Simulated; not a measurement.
# Simulated STM of Rh(110)-(2x1)-O added row, part 2 of 2

Wanted: filled- and empty-state images of Rh(110)-(2x1)-O added row.

Plane-wave DFT, LDA, built-in PAW (the session's first sound run).

So far. Step 2 (Relaxation): The work function of the upper face is 5.27 eV.

### 3. Band densities for the images (continued)

Band density in the cb plane at fractional x = 0.500, with atoms of Rh and O within 0.2 Å of it.

Ten steps, logarithmic in the rise over the least value, from '0' (0.0 Å⁻³) to '9' (1.8 Å⁻³), each cell a mean:
```
00001122223443112444346653100000000000000000
00001122357775225777533331000000000000000000
00001122468987336999742110000000000000000000
00001123478987436899752100000000000000000000
00001112468886336888752100000000000000000000
00001112245654224666542100000000000000000000
00001111123332112334432100000000000000000000
00001112234443113444432100000000000000000000
00001112357775325777642100000000000000000000
00001122478986336899752100000000000000000000
00001122468997436999742100000000000000000000
00001122468886336888632221000000000000000000
00001122235654224556435542100000000000000000
00001122222332112333247763100000000000000000
```
Columns run along c (16.0 Å, from fractional 0.26 to 0.97 of the cell), rows up along b (5.4 Å). Atoms in or near the plane, at fractional coordinates: Rh at (0.44, 0.25), Rh at (0.44, 0.75), Rh at (0.55, 0.25), Rh at (0.55, 0.75), O at (0.62, 0.00).

By hand: a state at energy E under a flat barrier decays with κ = 0.512 √(barrier in eV) Å⁻¹. For the window at +0.3 V the mean barrier is 5.27 − (+0.15) = 5.12 eV, so κ = 1.16 Å⁻¹ for states at the zone centre; the fit gives 1.36 Å⁻¹. It is larger, as for states with momentum along the surface, which decay faster.

Over the biases and setpoints the corrugation runs from 0.60 to 1.1 Å.

### 4. Varying the input

A run with a changed input: it repeats the earlier run that gave the images with kpoints.mp_grid.grid from [16, 12, 1] to [4, 3, 1]; its output block differs too.

Contents of input.yaml:

```yaml
crystal:
  lattice:
    - [3.8, 0.0, 0.0]
    - [0.0, 5.374011537, 0.0]
    - [0.0, 0.0, 22.474011537]
  atoms:
    - { symbol: Rh, position: [0.0, 0.0, 0.3782146319] }
    - { symbol: Rh, position: [0.0, 0.5, 0.3782146319] }
    - { symbol: Rh, position: [0.5, 0.25, 0.43799492] }
    - { symbol: Rh, position: [0.5, 0.75, 0.43799492] }
    - { symbol: Rh, position: [0.0, 0.0, 0.4904125766] }
    - { symbol: Rh, position: [0.0, 0.5, 0.4950796818] }
    - { symbol: Rh, position: [0.5, 0.2535255155, 0.5523961448] }
    - { symbol: Rh, position: [0.5, 0.7464744845, 0.5523961448] }
    - { symbol: Rh, position: [0.0, 0.0, 0.6063448467] }
    - { symbol: O, position: [0.5, 0.0, 0.6249046597] }
kpoints:
  mp_grid: { grid: [4, 3, 1] }
hamiltonian:
  xc: lda
scf:
  occupations: { method: fermi_dirac, width: 0.05 }
  convergence: { dr2_threshold: 1.0e-09 }
  n_extra_bands: 22
efield:
  axis: 3
  dipole_correction: true
  ramp_position: 0.97
  ramp_width: 0.06
output:
  band_densities: [{ e_range: [-1.0, 0] }, { e_range: [0, 1.0] }]
  write_potential: true
  write_density: true
  volumetric_format: npy
```

Run with:

```sh
dft run input.yaml --threads 4 --pin off --max-ram 6144MiB --backend cpu --events-out ev --progress --plain --runs-dir out
```

Wall time 3.3 s (4 threads of AMD EPYC 9R45, shared host); peak memory 1.2 GiB.

| quantity | this run | earlier run | difference |
| --- | --- | --- | --- |
| work function, upper face (eV) | 5.288 | 5.270 | 0.018 |
| work function, lower face (eV) | 4.947 | 4.940 | 0.0072 |
| dipole along the normal (e·Å) | -0.03844 | -0.03722 | -0.0012 |
| decay constant at -1 V (Å⁻¹) | 1.375 | 1.375 | -1.9e-4 |
| corrugation at -1 V, setpoint from 3.5 Å (Å) | 0.7533 | 0.8001 | -0.047 |
| decay constant at +1 V (Å⁻¹) | 1.262 | 1.277 | -0.015 |
| corrugation at +1 V, setpoint from 3.5 Å (Å) | 1.100 | 1.071 | 0.029 |

What moves beyond 0.01 in its unit (for the dipole 0.5 % and 5e-5 e·Å, for corrugations under 0.1 Å a tenth of their size): dipole along the normal (-0.00122 e·Å), corrugation at -1 V, setpoint from 3.5 Å (-0.0468 Å), corrugation at +1 V, setpoint from 3.5 Å (+0.0291 Å), work function, upper face (+0.0181 eV) and decay constant at +1 V (-0.0153 Å⁻¹).

The change shows in the results, which are not taken further.

### 5. A changed input: efield.amplitude = -0.2

Another changed input: it repeats the earlier run that gave the images with efield.amplitude to -0.2; its output block differs too.

input.yaml: that of step 4 with these lines changed.

```diff
@@ -17,3 +17,3 @@
 kpoints:
-  mp_grid: { grid: [4, 3, 1] }
+  mp_grid: { grid: [16, 12, 1] }
 hamiltonian:
@@ -29,2 +29,3 @@
   ramp_width: 0.06
+  amplitude: -0.2
 output:
```

Run time: 37 s. Hardware: 4 threads; peak memory 3.3 GiB.

Numbers from this step:

| Quantity | Value |
| --- | --- |
| energy at zero smearing | -57054.1681 eV |
| dipole along the normal | -0.2098 e·Å |
| decay constant at -1 V | 1.292 Å⁻¹ |
| decay constant at +1 V | 1.181 Å⁻¹ |

Tip height over the top atom over a1 and a2. Constant current at the density 9.173e-06 e/Å^3, sample bias -1 V.

Values in Å, 12 rows by 16 columns, each cell a mean:
```
3.75 3.74 3.73 3.69 3.66 3.62 3.58 3.56 3.56 3.57 3.60 3.63 3.67 3.71 3.73 3.75
3.70 3.69 3.67 3.64 3.60 3.56 3.53 3.50 3.50 3.51 3.54 3.58 3.62 3.66 3.68 3.70
3.59 3.58 3.56 3.53 3.49 3.44 3.40 3.38 3.37 3.38 3.42 3.46 3.50 3.54 3.57 3.59
3.47 3.46 3.43 3.40 3.36 3.31 3.27 3.24 3.23 3.25 3.28 3.33 3.37 3.42 3.44 3.46
3.29 3.28 3.26 3.22 3.18 3.13 3.09 3.06 3.05 3.07 3.10 3.15 3.20 3.24 3.27 3.28
3.20 3.19 3.17 3.13 3.09 3.04 3.00 2.97 2.97 2.98 3.02 3.06 3.11 3.15 3.18 3.19
3.26 3.25 3.23 3.19 3.15 3.10 3.06 3.03 3.02 3.04 3.07 3.12 3.16 3.21 3.24 3.25
3.39 3.38 3.36 3.33 3.28 3.24 3.19 3.16 3.16 3.17 3.21 3.26 3.30 3.34 3.37 3.39
3.56 3.55 3.53 3.50 3.46 3.41 3.37 3.34 3.34 3.35 3.39 3.43 3.47 3.51 3.54 3.56
3.66 3.66 3.64 3.60 3.56 3.52 3.48 3.46 3.45 3.47 3.50 3.54 3.58 3.62 3.64 3.66
3.74 3.73 3.72 3.68 3.65 3.61 3.57 3.55 3.55 3.56 3.59 3.62 3.66 3.70 3.72 3.74
3.77 3.76 3.74 3.71 3.67 3.64 3.60 3.58 3.58 3.59 3.62 3.65 3.69 3.72 3.75 3.76
```
Columns: a1 from 0 to 0.963; rows upwards: a2 from 0 to 0.944.

Tip height over the top atom over a1 and a2. Constant current at the density 8.948e-06 e/Å^3, sample bias +1 V.

Ten even steps from '_' (2.76 Å) to '@' (3.86 Å):
```
@@@@@@@@@@@@%%%%####******++++******####%%%%@@@@@@@@@@
@@@@@@@@@@%%%%%%####****++++++++****####%%%%%%@@@@@@@@
@@@@%%%%%%%%######****++++++++++++****######%%%%%%%%@@
%%%%%%%%######****++++============++++****######%%%%%%
##########****++++======--------======++++****########
********++++++====----::::::::::::----====++++++******
++++++++======----::::............::::----======++++++
========------::::....____________....::::------======
====--------::::....________________....::::--------==
========------::::....____________....::::------======
++++++++======----::::............::::----======++++++
********++++++====----::::::::::::----====++++++******
##########****++++======--------======++++****########
%%%%%%%%######****++++============++++****######%%%%%%
@@@@%%%%%%%%######****++++++++++++****######%%%%%%%%@@
@@@@@@@@@@%%%%%%####****++++++++****####%%%%%%@@@@@@@@
@@@@@@@@@@@@%%%%####******++++******####%%%%@@@@@@@@@@
@@@@@@@@@@@@%%%%####******++++******####%%%%@@@@@@@@@@
```
Columns: a1 from 0 to 0.963; rows upwards: a2 from 0 to 0.944.

| quantity | this run | earlier run | difference |
| --- | --- | --- | --- |
| dipole along the normal (e·Å) | -0.2098 | -0.03722 | -0.17 |
| decay constant at -1 V (Å⁻¹) | 1.292 | 1.375 | -0.083 |
| corrugation at -1 V, setpoint from 3.5 Å (Å) | 0.8176 | 0.8001 | 0.018 |
| decay constant at +1 V (Å⁻¹) | 1.181 | 1.277 | -0.096 |
| corrugation at +1 V, setpoint from 3.5 Å (Å) | 1.103 | 1.071 | 0.033 |

The applied field differs between the two, so the dipoles differ in any case.

Besides the dipole, what moves beyond 0.01 in its unit (for the dipole 0.5 % and 5e-5 e·Å, for corrugations under 0.1 Å a tenth of their size): decay constant at +1 V (-0.0965 Å⁻¹), decay constant at -1 V (-0.0827 Å⁻¹), corrugation at +1 V, setpoint from 3.5 Å (+0.033 Å) and corrugation at -1 V, setpoint from 3.5 Å (+0.0175 Å).

### 6. Results

```
work function                                                         : 5.27 eV
filled states, sample bias -0.3 V, setpoint the mean density at 3.5 Å : corrugation 0.71 Å, highest over O
filled states, sample bias -1 V, setpoint the mean density at 3.5 Å   : corrugation 0.80 Å, highest over Rh
filled states, sample bias -2 V, setpoint the mean density at 3.5 Å   : corrugation 0.70 Å, highest over Rh
empty states, sample bias +0.3 V, setpoint the mean density at 3.5 Å  : corrugation 0.93 Å, highest over Rh
empty states, sample bias +1 V, setpoint the mean density at 3.5 Å    : corrugation 1.1 Å, highest over Rh
empty states, sample bias +2 V, setpoint the mean density at 3.5 Å    : corrugation 0.60 Å, highest over Rh
```

What this shows: The bright spots lie over O or, by bias and height, over Rh in the filled states and over Rh in the empty states, with corrugations from 0.60 to 1.1 Å. Between 3 and 5 Å the density falls as exp(−2κz) with κ from 1.08 to 1.39 Å⁻¹, so the current drops by a factor of 8.7 to 16 per ångström. The Tersoff-Hamann model takes an s-wave tip and leaves out forces between tip and sample. The in-plane cell was held at the value typed in, not relaxed. Spin-orbit coupling is left out, which matters for the bands of elements this heavy.

[Logs are printed without paths, hosts, clocks, repeated set-up lines and the standing remarks that a program may print on its own settings, such as how far it seeks lower states.]

[Hosts, paths, dates, database ids (printed as entryN), source tags and the programs' standing remarks are cut or masked in the printed files.]
